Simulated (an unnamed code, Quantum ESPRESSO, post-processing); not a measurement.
# Na(110), 4 layers, one monolayer of Li on longbridge sites: capacitance across a vacuum gap, part 3 of 5

Wanted: the capacitance of Na(110), 4 layers, one monolayer of Li on longbridge sites by the effective screening medium.

Quantum ESPRESSO 7.5; plane-wave DFT, PBE, GBRV ultrasoft pseudopotentials; geometry by the unnamed code with PAW datasets.

So far. Step 3 (SCF with pw.x: charge -0.038 e): Gauss's law asks for a slope of 180.95 q/A = -0.543 eV/Å in the gap; the run gives -0.540. Step 4 (SCF with pw.x: charge -0.019 e): The electrode's potential over the Fermi level goes from 1.072 to 1.969 eV, the far face's from 2.841 to 2.821 eV.

### Step 5. Ground state

Contents of q2.in:

```
&control
  prefix = 'q2'
  outdir = './out'
  pseudo_dir = './pseudo'
  calculation = 'scf'
  tprnfor = .true.
/
&system
  ibrav = 0
  nat = 5
  ntyp = 2
  ecutwfc = 40
  ecutrho = 200
  occupations = 'smearing'
  smearing = 'mv'
  degauss = 0.02
  assume_isolated = 'esm'
  esm_bc = 'bc3'
  tot_charge = 0.0
/
&electrons
  conv_thr = 1e-08
  mixing_beta = 0.4
  electron_maxstep = 120
  mixing_mode = 'local-TF'
  startingpot = 'file'
/
ATOMIC_SPECIES
  Na  22.9898  na_pbe_v1.5.uspp.F.UPF
  Li  6.9400  li_pbe_v1.4.uspp.F.UPF
CELL_PARAMETERS angstrom
  2.99106168440000 -2.11500000000000 0.00000000000000
  2.99106168440000 2.11500000000000 0.00000000000000
  0.00000000000000 0.00000000000000 26.97318505330000
ATOMIC_POSITIONS crystal
  Na  0.000000000000 0.000000000000 -0.137048927560
  Na  0.500000000000 0.500000000000 -0.026158734960
  Na  0.000000000000 0.000000000000 0.082632621035
  Na  0.500000000000 0.500000000000 0.191962811960
  Li  0.000000000000 0.000000000000 0.283779837987
K_POINTS automatic
  8 8 1 0 0 0
```

Launch:

```
$ cp -r out/q1.save out/q2.save
$ OMP_NUM_THREADS=1 mpirun -n 4 pw.x -nk 4 -in q2.in > q2.out
```

What it wrote:

```text
[banner, memory and clock lines left out]
Program PWSCF v.7.5 starts
[...]
Message from routine setup:
[...]
number of electrons       =        39.00
     number of Kohn-Sham states=           24
     kinetic-energy cutoff     =      40.0000  Ry
     charge density cutoff     =     200.0000  Ry
[...]
number of k points=    21  Marzari-Vanderbilt smearing, width (Ry)=  0.0200
[...]
Dense  grid:   110025 G-vectors     FFT dimensions: (  32,  32, 240)
[...]
The initial density is read from file :
[...]
negative rho (up, down):  9.158E-07 0.000E+00
     Starting wfcs are   25 randomized atomic wfcs
[...]
negative rho (up, down):  3.511E-04 0.000E+00
[...]
estimated scf accuracy    <       1.31192681 Ry
[...]
negative rho (up, down):  7.021E-04 0.000E+00
[...]
estimated scf accuracy    <       0.37971509 Ry
[...]
negative rho (up, down):  2.055E-05 0.000E+00
[...]
estimated scf accuracy    <       0.02734900 Ry
[...]
estimated scf accuracy    <       0.00544121 Ry
[...]
estimated scf accuracy    <       0.00185627 Ry
[...]
estimated scf accuracy    <       0.00166238 Ry
[...]
estimated scf accuracy    <       0.00137282 Ry
[...]
estimated scf accuracy    <       0.00134559 Ry
[...]
estimated scf accuracy    <       0.00061642 Ry
[...]
estimated scf accuracy    <       0.00081064 Ry
[...]
estimated scf accuracy    <       0.00005519 Ry
[...]
estimated scf accuracy    <       0.00005060 Ry
[...]
negative rho (up, down):  9.761E-07 0.000E+00
[...]
estimated scf accuracy    <       0.00001010 Ry
[...]
estimated scf accuracy    <       0.00000860 Ry
[...]
negative rho (up, down):  1.464E-05 0.000E+00
[...]
estimated scf accuracy    <       0.00000646 Ry
[...]
negative rho (up, down):  3.863E-07 0.000E+00
[...]
estimated scf accuracy    <       0.00000094 Ry
[...]
negative rho (up, down):  1.377E-07 0.000E+00
[...]
estimated scf accuracy    <       0.00000012 Ry
[...]
negative rho (up, down):  5.040E-07 0.000E+00
[...]
estimated scf accuracy    <       0.00000019 Ry
[...]
negative rho (up, down):  1.880E-06 0.000E+00
[...]
estimated scf accuracy    <       0.00000004 Ry
[...]
negative rho (up, down):  2.114E-06 0.000E+00
[...]
estimated scf accuracy    <       0.00000002 Ry
[...]
negative rho (up, down):  2.104E-06 0.000E+00
[...]
the Fermi energy is    -2.9511 ev
!    total energy              =    -395.80968898 Ry
     estimated scf accuracy    <          2.0E-09 Ry
     smearing contrib. (-TS)   =       0.00004169 Ry
     internal energy E=F+TS    =    -395.80973067 Ry
[...]
one-electron contribution =  -16480.11869170 Ry
     hartree contribution      =    8233.78296134 Ry
     xc contribution           =     -60.53264391 Ry
     ewald contribution        =    7911.05864361 Ry
     convergence has been achieved in  21 iterations
[...]
Total force =     0.001377     Total SCF correction =     0.000166
[...]
```

Numbers from this step:

| Item | Value |
| --- | --- |
| Fermi energy | -2.951 eV |
| vacuum line at the lower end of the cell, over the Fermi level | 2.816 eV |
| slope of the potential above | 0.001152 eV/Å |
| vacuum line at the upper end of the cell, over the Fermi level | 2.951 eV |

The run needed 21 iterations to bring the estimated error under 1e-08 Ry.

The electrode's potential over the Fermi level goes from 1.969 to 2.951 eV, the far face's from 2.821 to 2.816 eV.

### Step 6. SCF with pw.x: charge 0.019 e

q3.in, as its differences from the input of step 5:

```diff
@@ -1,3 +1,3 @@
 &control
-  prefix = 'q2'
+  prefix = 'q3'
   outdir = './out'
@@ -18,3 +18,3 @@
   esm_bc = 'bc3'
-  tot_charge = 0.0
+  tot_charge = 0.019
 /
```

Launch:

```
$ cp -r out/q2.save out/q3.save
$ OMP_NUM_THREADS=1 mpirun -n 4 pw.x -nk 4 -in q3.in > q3.out
```

What it wrote:

```text
[banner, memory and clock lines left out]
Program PWSCF v.7.5 starts
[...]
Message from routine setup:
[...]
number of electrons       =        38.98
     number of Kohn-Sham states=           23
     kinetic-energy cutoff     =      40.0000  Ry
     charge density cutoff     =     200.0000  Ry
[...]
number of k points=    21  Marzari-Vanderbilt smearing, width (Ry)=  0.0200
[...]
Dense  grid:   110025 G-vectors     FFT dimensions: (  32,  32, 240)
[...]
The initial density is read from file :
[...]
negative rho (up, down):  2.103E-06 0.000E+00
     Starting wfcs are   25 randomized atomic wfcs
[...]
negative rho (up, down):  4.459E-04 0.000E+00
[...]
estimated scf accuracy    <       1.25335139 Ry
[...]
negative rho (up, down):  1.107E-03 0.000E+00
[...]
estimated scf accuracy    <       0.37132121 Ry
[...]
negative rho (up, down):  9.419E-05 0.000E+00
[...]
estimated scf accuracy    <       0.02476950 Ry
[...]
estimated scf accuracy    <       0.00511955 Ry
[...]
estimated scf accuracy    <       0.00174163 Ry
[...]
estimated scf accuracy    <       0.00153562 Ry
[...]
estimated scf accuracy    <       0.00146879 Ry
[...]
estimated scf accuracy    <       0.00174203 Ry
[...]
estimated scf accuracy    <       0.00138014 Ry
[...]
estimated scf accuracy    <       0.00020190 Ry
[...]
estimated scf accuracy    <       0.00012556 Ry
[...]
estimated scf accuracy    <       0.00003840 Ry
[...]
negative rho (up, down):  8.599E-08 0.000E+00
[...]
estimated scf accuracy    <       0.00003539 Ry
[...]
negative rho (up, down):  2.998E-06 0.000E+00
[...]
estimated scf accuracy    <       0.00000187 Ry
[...]
negative rho (up, down):  2.081E-07 0.000E+00
[...]
estimated scf accuracy    <       0.00000102 Ry
[...]
negative rho (up, down):  9.870E-06 0.000E+00
[...]
estimated scf accuracy    <       0.00000026 Ry
[...]
negative rho (up, down):  3.403E-06 0.000E+00
[...]
estimated scf accuracy    <       0.00000058 Ry
[...]
negative rho (up, down):  1.039E-06 0.000E+00
[...]
estimated scf accuracy    <       0.00000013 Ry
[...]
negative rho (up, down):  3.445E-06 0.000E+00
[...]
the Fermi energy is    -3.9970 ev
!    total energy              =    -395.80456133 Ry
     estimated scf accuracy    <          7.8E-09 Ry
     smearing contrib. (-TS)   =       0.00012400 Ry
     internal energy E=F+TS    =    -395.80468533 Ry
[...]
one-electron contribution =  -16477.13199358 Ry
     hartree contribution      =    8230.79681793 Ry
     xc contribution           =     -60.52815329 Ry
     ewald contribution        =    7911.05864361 Ry
     convergence has been achieved in  19 iterations
[...]
Total force =     0.001388     Total SCF correction =     0.000208
[...]
```

Numbers from this step:

```
Fermi energy                                                   : -3.997 eV
vacuum line at the lower end of the cell, over the Fermi level : 2.817 eV
slope of the potential above                                   : 0.2733 eV/Å
vacuum line at the upper end of the cell, over the Fermi level : 3.998 eV
```

The electrode's potential over the Fermi level goes from 2.951 to 3.998 eV, the far face's from 2.816 to 2.817 eV.

### Step 7. SCF with pw.x: charge 0.038 e

q4.in, as its differences from the input of step 6:

```diff
@@ -1,3 +1,3 @@
 &control
-  prefix = 'q3'
+  prefix = 'q4'
   outdir = './out'
@@ -18,3 +18,3 @@
   esm_bc = 'bc3'
-  tot_charge = 0.019
+  tot_charge = 0.038
 /
```

Launch:

```
$ cp -r out/q3.save out/q4.save
$ OMP_NUM_THREADS=1 mpirun -n 4 pw.x -nk 4 -in q4.in > q4.out
```

What it wrote:

```text
[banner, memory and clock lines left out]
Program PWSCF v.7.5 starts
[...]
Message from routine setup:
[...]
number of electrons       =        38.96
     number of Kohn-Sham states=           23
     kinetic-energy cutoff     =      40.0000  Ry
     charge density cutoff     =     200.0000  Ry
[...]
number of k points=    21  Marzari-Vanderbilt smearing, width (Ry)=  0.0200
[...]
Dense  grid:   110025 G-vectors     FFT dimensions: (  32,  32, 240)
[...]
The initial density is read from file :
[...]
negative rho (up, down):  3.443E-06 0.000E+00
     Starting wfcs are   25 randomized atomic wfcs
[...]
negative rho (up, down):  3.882E-04 0.000E+00
[...]
estimated scf accuracy    <       1.21501777 Ry
[...]
negative rho (up, down):  9.435E-04 0.000E+00
[...]
estimated scf accuracy    <       0.35822301 Ry
[...]
negative rho (up, down):  1.717E-04 0.000E+00
[...]
estimated scf accuracy    <       0.02029180 Ry
[...]
estimated scf accuracy    <       0.00434362 Ry
[...]
estimated scf accuracy    <       0.00129284 Ry
[...]
estimated scf accuracy    <       0.00133025 Ry
[...]
estimated scf accuracy    <       0.00112423 Ry
[...]
estimated scf accuracy    <       0.00128516 Ry
[...]
estimated scf accuracy    <       0.00040556 Ry
[...]
estimated scf accuracy    <       0.00023047 Ry
[...]
estimated scf accuracy    <       0.00001751 Ry
[...]
estimated scf accuracy    <       0.00002624 Ry
[...]
negative rho (up, down):  3.398E-05 0.000E+00
[...]
estimated scf accuracy    <       0.00000541 Ry
[...]
negative rho (up, down):  1.539E-06 0.000E+00
[...]
estimated scf accuracy    <       0.00000221 Ry
[...]
negative rho (up, down):  8.126E-06 0.000E+00
[...]
estimated scf accuracy    <       0.00000030 Ry
[...]
negative rho (up, down):  1.896E-06 0.000E+00
[...]
estimated scf accuracy    <       0.00000029 Ry
[...]
negative rho (up, down):  3.741E-06 0.000E+00
[...]
estimated scf accuracy    <       0.00000003 Ry
[...]
negative rho (up, down):  2.546E-06 0.000E+00
[...]
estimated scf accuracy    <       0.00000001 Ry
[...]
negative rho (up, down):  3.291E-06 0.000E+00
[...]
estimated scf accuracy    <       0.00000001 Ry
[...]
negative rho (up, down):  4.748E-06 0.000E+00
[...]
the Fermi energy is    -5.0916 ev
!    total energy              =    -395.79809525 Ry
     estimated scf accuracy    <          8.8E-09 Ry
     smearing contrib. (-TS)   =       0.00019925 Ry
     internal energy E=F+TS    =    -395.79829450 Ry
[...]
one-electron contribution =  -16473.97707186 Ry
     hartree contribution      =    8227.64342192 Ry
     xc contribution           =     -60.52328816 Ry
     ewald contribution        =    7911.05864361 Ry
     convergence has been achieved in  20 iterations
[...]
Total force =     0.001462     Total SCF correction =     0.000314
[...]
```

This step gave:

* Fermi energy: -5.092 eV
* vacuum line at the lower end of the cell, over the Fermi level: 2.805 eV
* slope of the potential above: 0.5457 eV/Å
* vacuum line at the upper end of the cell, over the Fermi level: 5.093 eV

The electrode's potential over the Fermi level goes from 3.998 to 5.093 eV, the far face's from 2.817 to 2.805 eV.

### Step 8. Self-consistent run: charge 0.0759 e

q5.in, as its differences from the input of step 7:

```diff
@@ -1,3 +1,3 @@
 &control
-  prefix = 'q4'
+  prefix = 'q5'
   outdir = './out'
@@ -18,3 +18,3 @@
   esm_bc = 'bc3'
-  tot_charge = 0.038
+  tot_charge = 0.0759
 /
```

Launch:

```
$ cp -r out/q4.save out/q5.save
$ OMP_NUM_THREADS=1 mpirun -n 4 pw.x -nk 4 -in q5.in > q5.out
```

What it wrote:

```text
[banner, memory and clock lines left out]
Program PWSCF v.7.5 starts
[...]
Message from routine setup:
[...]
number of electrons       =        38.92
     number of Kohn-Sham states=           23
     kinetic-energy cutoff     =      40.0000  Ry
     charge density cutoff     =     200.0000  Ry
[...]
number of k points=    21  Marzari-Vanderbilt smearing, width (Ry)=  0.0200
[...]
Dense  grid:   110025 G-vectors     FFT dimensions: (  32,  32, 240)
[...]
The initial density is read from file :
[...]
negative rho (up, down):  4.743E-06 0.000E+00
     Starting wfcs are   25 randomized atomic wfcs
[...]
negative rho (up, down):  2.597E-03 0.000E+00
[...]
estimated scf accuracy    <       3.58499091 Ry
[...]
negative rho (up, down):  5.188E-03 0.000E+00
[...]
estimated scf accuracy    <       1.45315884 Ry
[...]
negative rho (up, down):  4.821E-04 0.000E+00
[...]
estimated scf accuracy    <       0.10155576 Ry
[...]
negative rho (up, down):  3.433E-07 0.000E+00
[...]
estimated scf accuracy    <       0.03375424 Ry
[...]
estimated scf accuracy    <       0.03673481 Ry
[...]
estimated scf accuracy    <       0.00574020 Ry
[...]
estimated scf accuracy    <       0.00826211 Ry
[...]
negative rho (up, down):  1.934E-05 0.000E+00
[...]
estimated scf accuracy    <       0.00539627 Ry
[...]
estimated scf accuracy    <       0.02405149 Ry
[...]
estimated scf accuracy    <       0.00710133 Ry
[...]
estimated scf accuracy    <       0.00167565 Ry
[...]
negative rho (up, down):  1.921E-07 0.000E+00
[...]
estimated scf accuracy    <       0.00191464 Ry
[...]
estimated scf accuracy    <       0.00156717 Ry
[...]
estimated scf accuracy    <       0.00005606 Ry
[...]
negative rho (up, down):  1.557E-06 0.000E+00
[...]
estimated scf accuracy    <       0.00004100 Ry
[...]
negative rho (up, down):  1.375E-04 0.000E+00
[...]
estimated scf accuracy    <       0.00003954 Ry
[...]
negative rho (up, down):  1.095E-04 0.000E+00
[...]
estimated scf accuracy    <       0.00003874 Ry
[...]
negative rho (up, down):  1.659E-08 0.000E+00
[...]
estimated scf accuracy    <       0.00003649 Ry
[...]
negative rho (up, down):  1.008E-08 0.000E+00
[...]
estimated scf accuracy    <       0.00000210 Ry
[...]
negative rho (up, down):  1.613E-07 0.000E+00
[...]
estimated scf accuracy    <       0.00000310 Ry
[...]
negative rho (up, down):  6.578E-08 0.000E+00
[...]
estimated scf accuracy    <       0.00000493 Ry
[...]
negative rho (up, down):  4.925E-07 0.000E+00
[...]
estimated scf accuracy    <       0.00000599 Ry
[...]
negative rho (up, down):  1.862E-05 0.000E+00
[...]
estimated scf accuracy    <       0.00000798 Ry
[...]
negative rho (up, down):  1.160E-07 0.000E+00
[...]
estimated scf accuracy    <       0.00002162 Ry
[...]
negative rho (up, down):  7.954E-08 0.000E+00
[...]
estimated scf accuracy    <       0.00001007 Ry
[...]
negative rho (up, down):  3.510E-07 0.000E+00
[...]
estimated scf accuracy    <       0.00000836 Ry
[...]
negative rho (up, down):  2.179E-05 0.000E+00
[...]
estimated scf accuracy    <       0.00000332 Ry
[...]
negative rho (up, down):  1.049E-05 0.000E+00
[...]
estimated scf accuracy    <       0.00000166 Ry
[...]
negative rho (up, down):  1.812E-05 0.000E+00
[...]
estimated scf accuracy    <       0.00000032 Ry
[...]
negative rho (up, down):  1.240E-05 0.000E+00
[...]
estimated scf accuracy    <       0.00000002 Ry
[...]
negative rho (up, down):  7.039E-06 0.000E+00
[...]
the Fermi energy is    -7.3929 ev
!    total energy              =    -395.78065409 Ry
     estimated scf accuracy    <          9.8E-09 Ry
     smearing contrib. (-TS)   =       0.00030344 Ry
     internal energy E=F+TS    =    -395.78095753 Ry
[...]
one-electron contribution =  -16467.39203419 Ry
     hartree contribution      =    8221.06549441 Ry
     xc contribution           =     -60.51306136 Ry
     ewald contribution        =    7911.05864361 Ry
     convergence has been achieved in  31 iterations
[...]
Total force =     0.002203     Total SCF correction =     0.000144
[...]
```

This step gave:

| Quantity | Value |
| --- | --- |
| Fermi energy | -7.393 eV |
| vacuum line at the lower end of the cell, over the Fermi level | 2.811 eV |
| slope of the potential above | 1.089 eV/Å |
| vacuum line at the upper end of the cell, over the Fermi level | 7.396 eV |

The electrode's potential over the Fermi level goes from 5.093 to 7.396 eV, the far face's from 2.805 to 2.811 eV.

Gauss's law asks for a slope of 180.95 q/A = 1.086 eV/Å in the gap; the run gives 1.089.

Each curve counts from the Fermi level of its own run.

The potential energy (potential at -0.038 e) oscillates, so the rows of the table below give means over windows of 2.98 Å about each position, cut where the curve ends. Its maxima inside the range that stand out by 2 % of the span (Å: eV): -3.7: 23.5, -2.2: 1.82, -0.7: 23.6, 0.8: 1.77, 2.2: 23.7, 3.7: 1.79, 5.2: 23.8, 6.5: 1.56, 9.9: 2.66. Its minima: -4.5: 0.190, -2.9: 0.548, -1.5: 0.502, 0.1: 0.563, 1.5: 0.538, 3.0: 0.553, 4.4: 0.550, 6.0: 0.596, 7.6: -1.15.

The runs together. The potential energy by z; means over each step:

| z (Å) | potential at -0.038 e (eV) | potential at -0.019 e (eV) | potential at 0 e (eV) | potential at 0.019 e (eV) | potential at 0.038 e (eV) | potential at 0.0759 e (eV) |
| --- | --- | --- | --- | --- | --- | --- |
| -12.00 | 2.84 | 2.82 | 2.82 | 2.82 | 2.80 | 2.81 |
| -9.02 | 2.83 | 2.82 | 2.81 | 2.81 | 2.80 | 2.81 |
| -6.04 | 2.31 | 2.30 | 2.30 | 2.30 | 2.29 | 2.30 |
| -3.06 | 7.15 | 7.15 | 7.16 | 7.16 | 7.15 | 7.16 |
| -0.08 | 7.18 | 7.18 | 7.19 | 7.19 | 7.19 | 7.19 |
| 2.90 | 7.21 | 7.21 | 7.21 | 7.22 | 7.22 | 7.22 |
| 5.88 | 7.03 | 7.03 | 7.03 | 7.04 | 7.04 | 7.05 |
| 8.86 | 1.27 | 1.27 | 1.27 | 1.29 | 1.33 | 1.45 |
| 11.84 | 1.93 | 2.39 | 2.94 | 3.54 | 4.19 | 5.60 |

### Step 9. Potential against charge, and the capacitance

This step gave:

```
mean capacitance (straight-line fit) : 2.269 μF/cm²
effective gap ε₀/C                   : 3.902 Å
```

Table of electrode's potential less the Fermi level by charge of the slab:

| charge of the slab (1e13 e/cm²) | electrode's potential less the Fermi level (eV) |
| --- | --- |
| -3.00 | 1.07 |
| -1.50 | 1.97 |
| 0.00 | 2.95 |
| 1.50 | 4.00 |
| 3.00 | 5.09 |
| 6.00 | 7.40 |

Table of differential capacitance by charge of the slab:

| charge of the slab (1e13 e/cm²) | differential capacitance (μF/cm²) |
| --- | --- |
| -2.25 | 2.68 |
| -0.75 | 2.45 |
| 0.75 | 2.30 |
| 2.25 | 2.20 |
| 4.50 | 2.08 |

[end of part 3 of 5]

[Logs are printed without paths, hosts, clocks, repeated set-up lines and the standing remarks that a program may print on its own settings, such as how far it seeks lower states.]

[Hosts, paths, dates, database ids (printed as entryN), source tags and the programs' standing remarks are cut or masked in the printed files.]

[Maps of the electrostatic potential energy from the unnamed code leave out the sawtooth potential of an applied field or a dipole correction, so their vacuum need not be flat; planar profiles and work functions include it.]
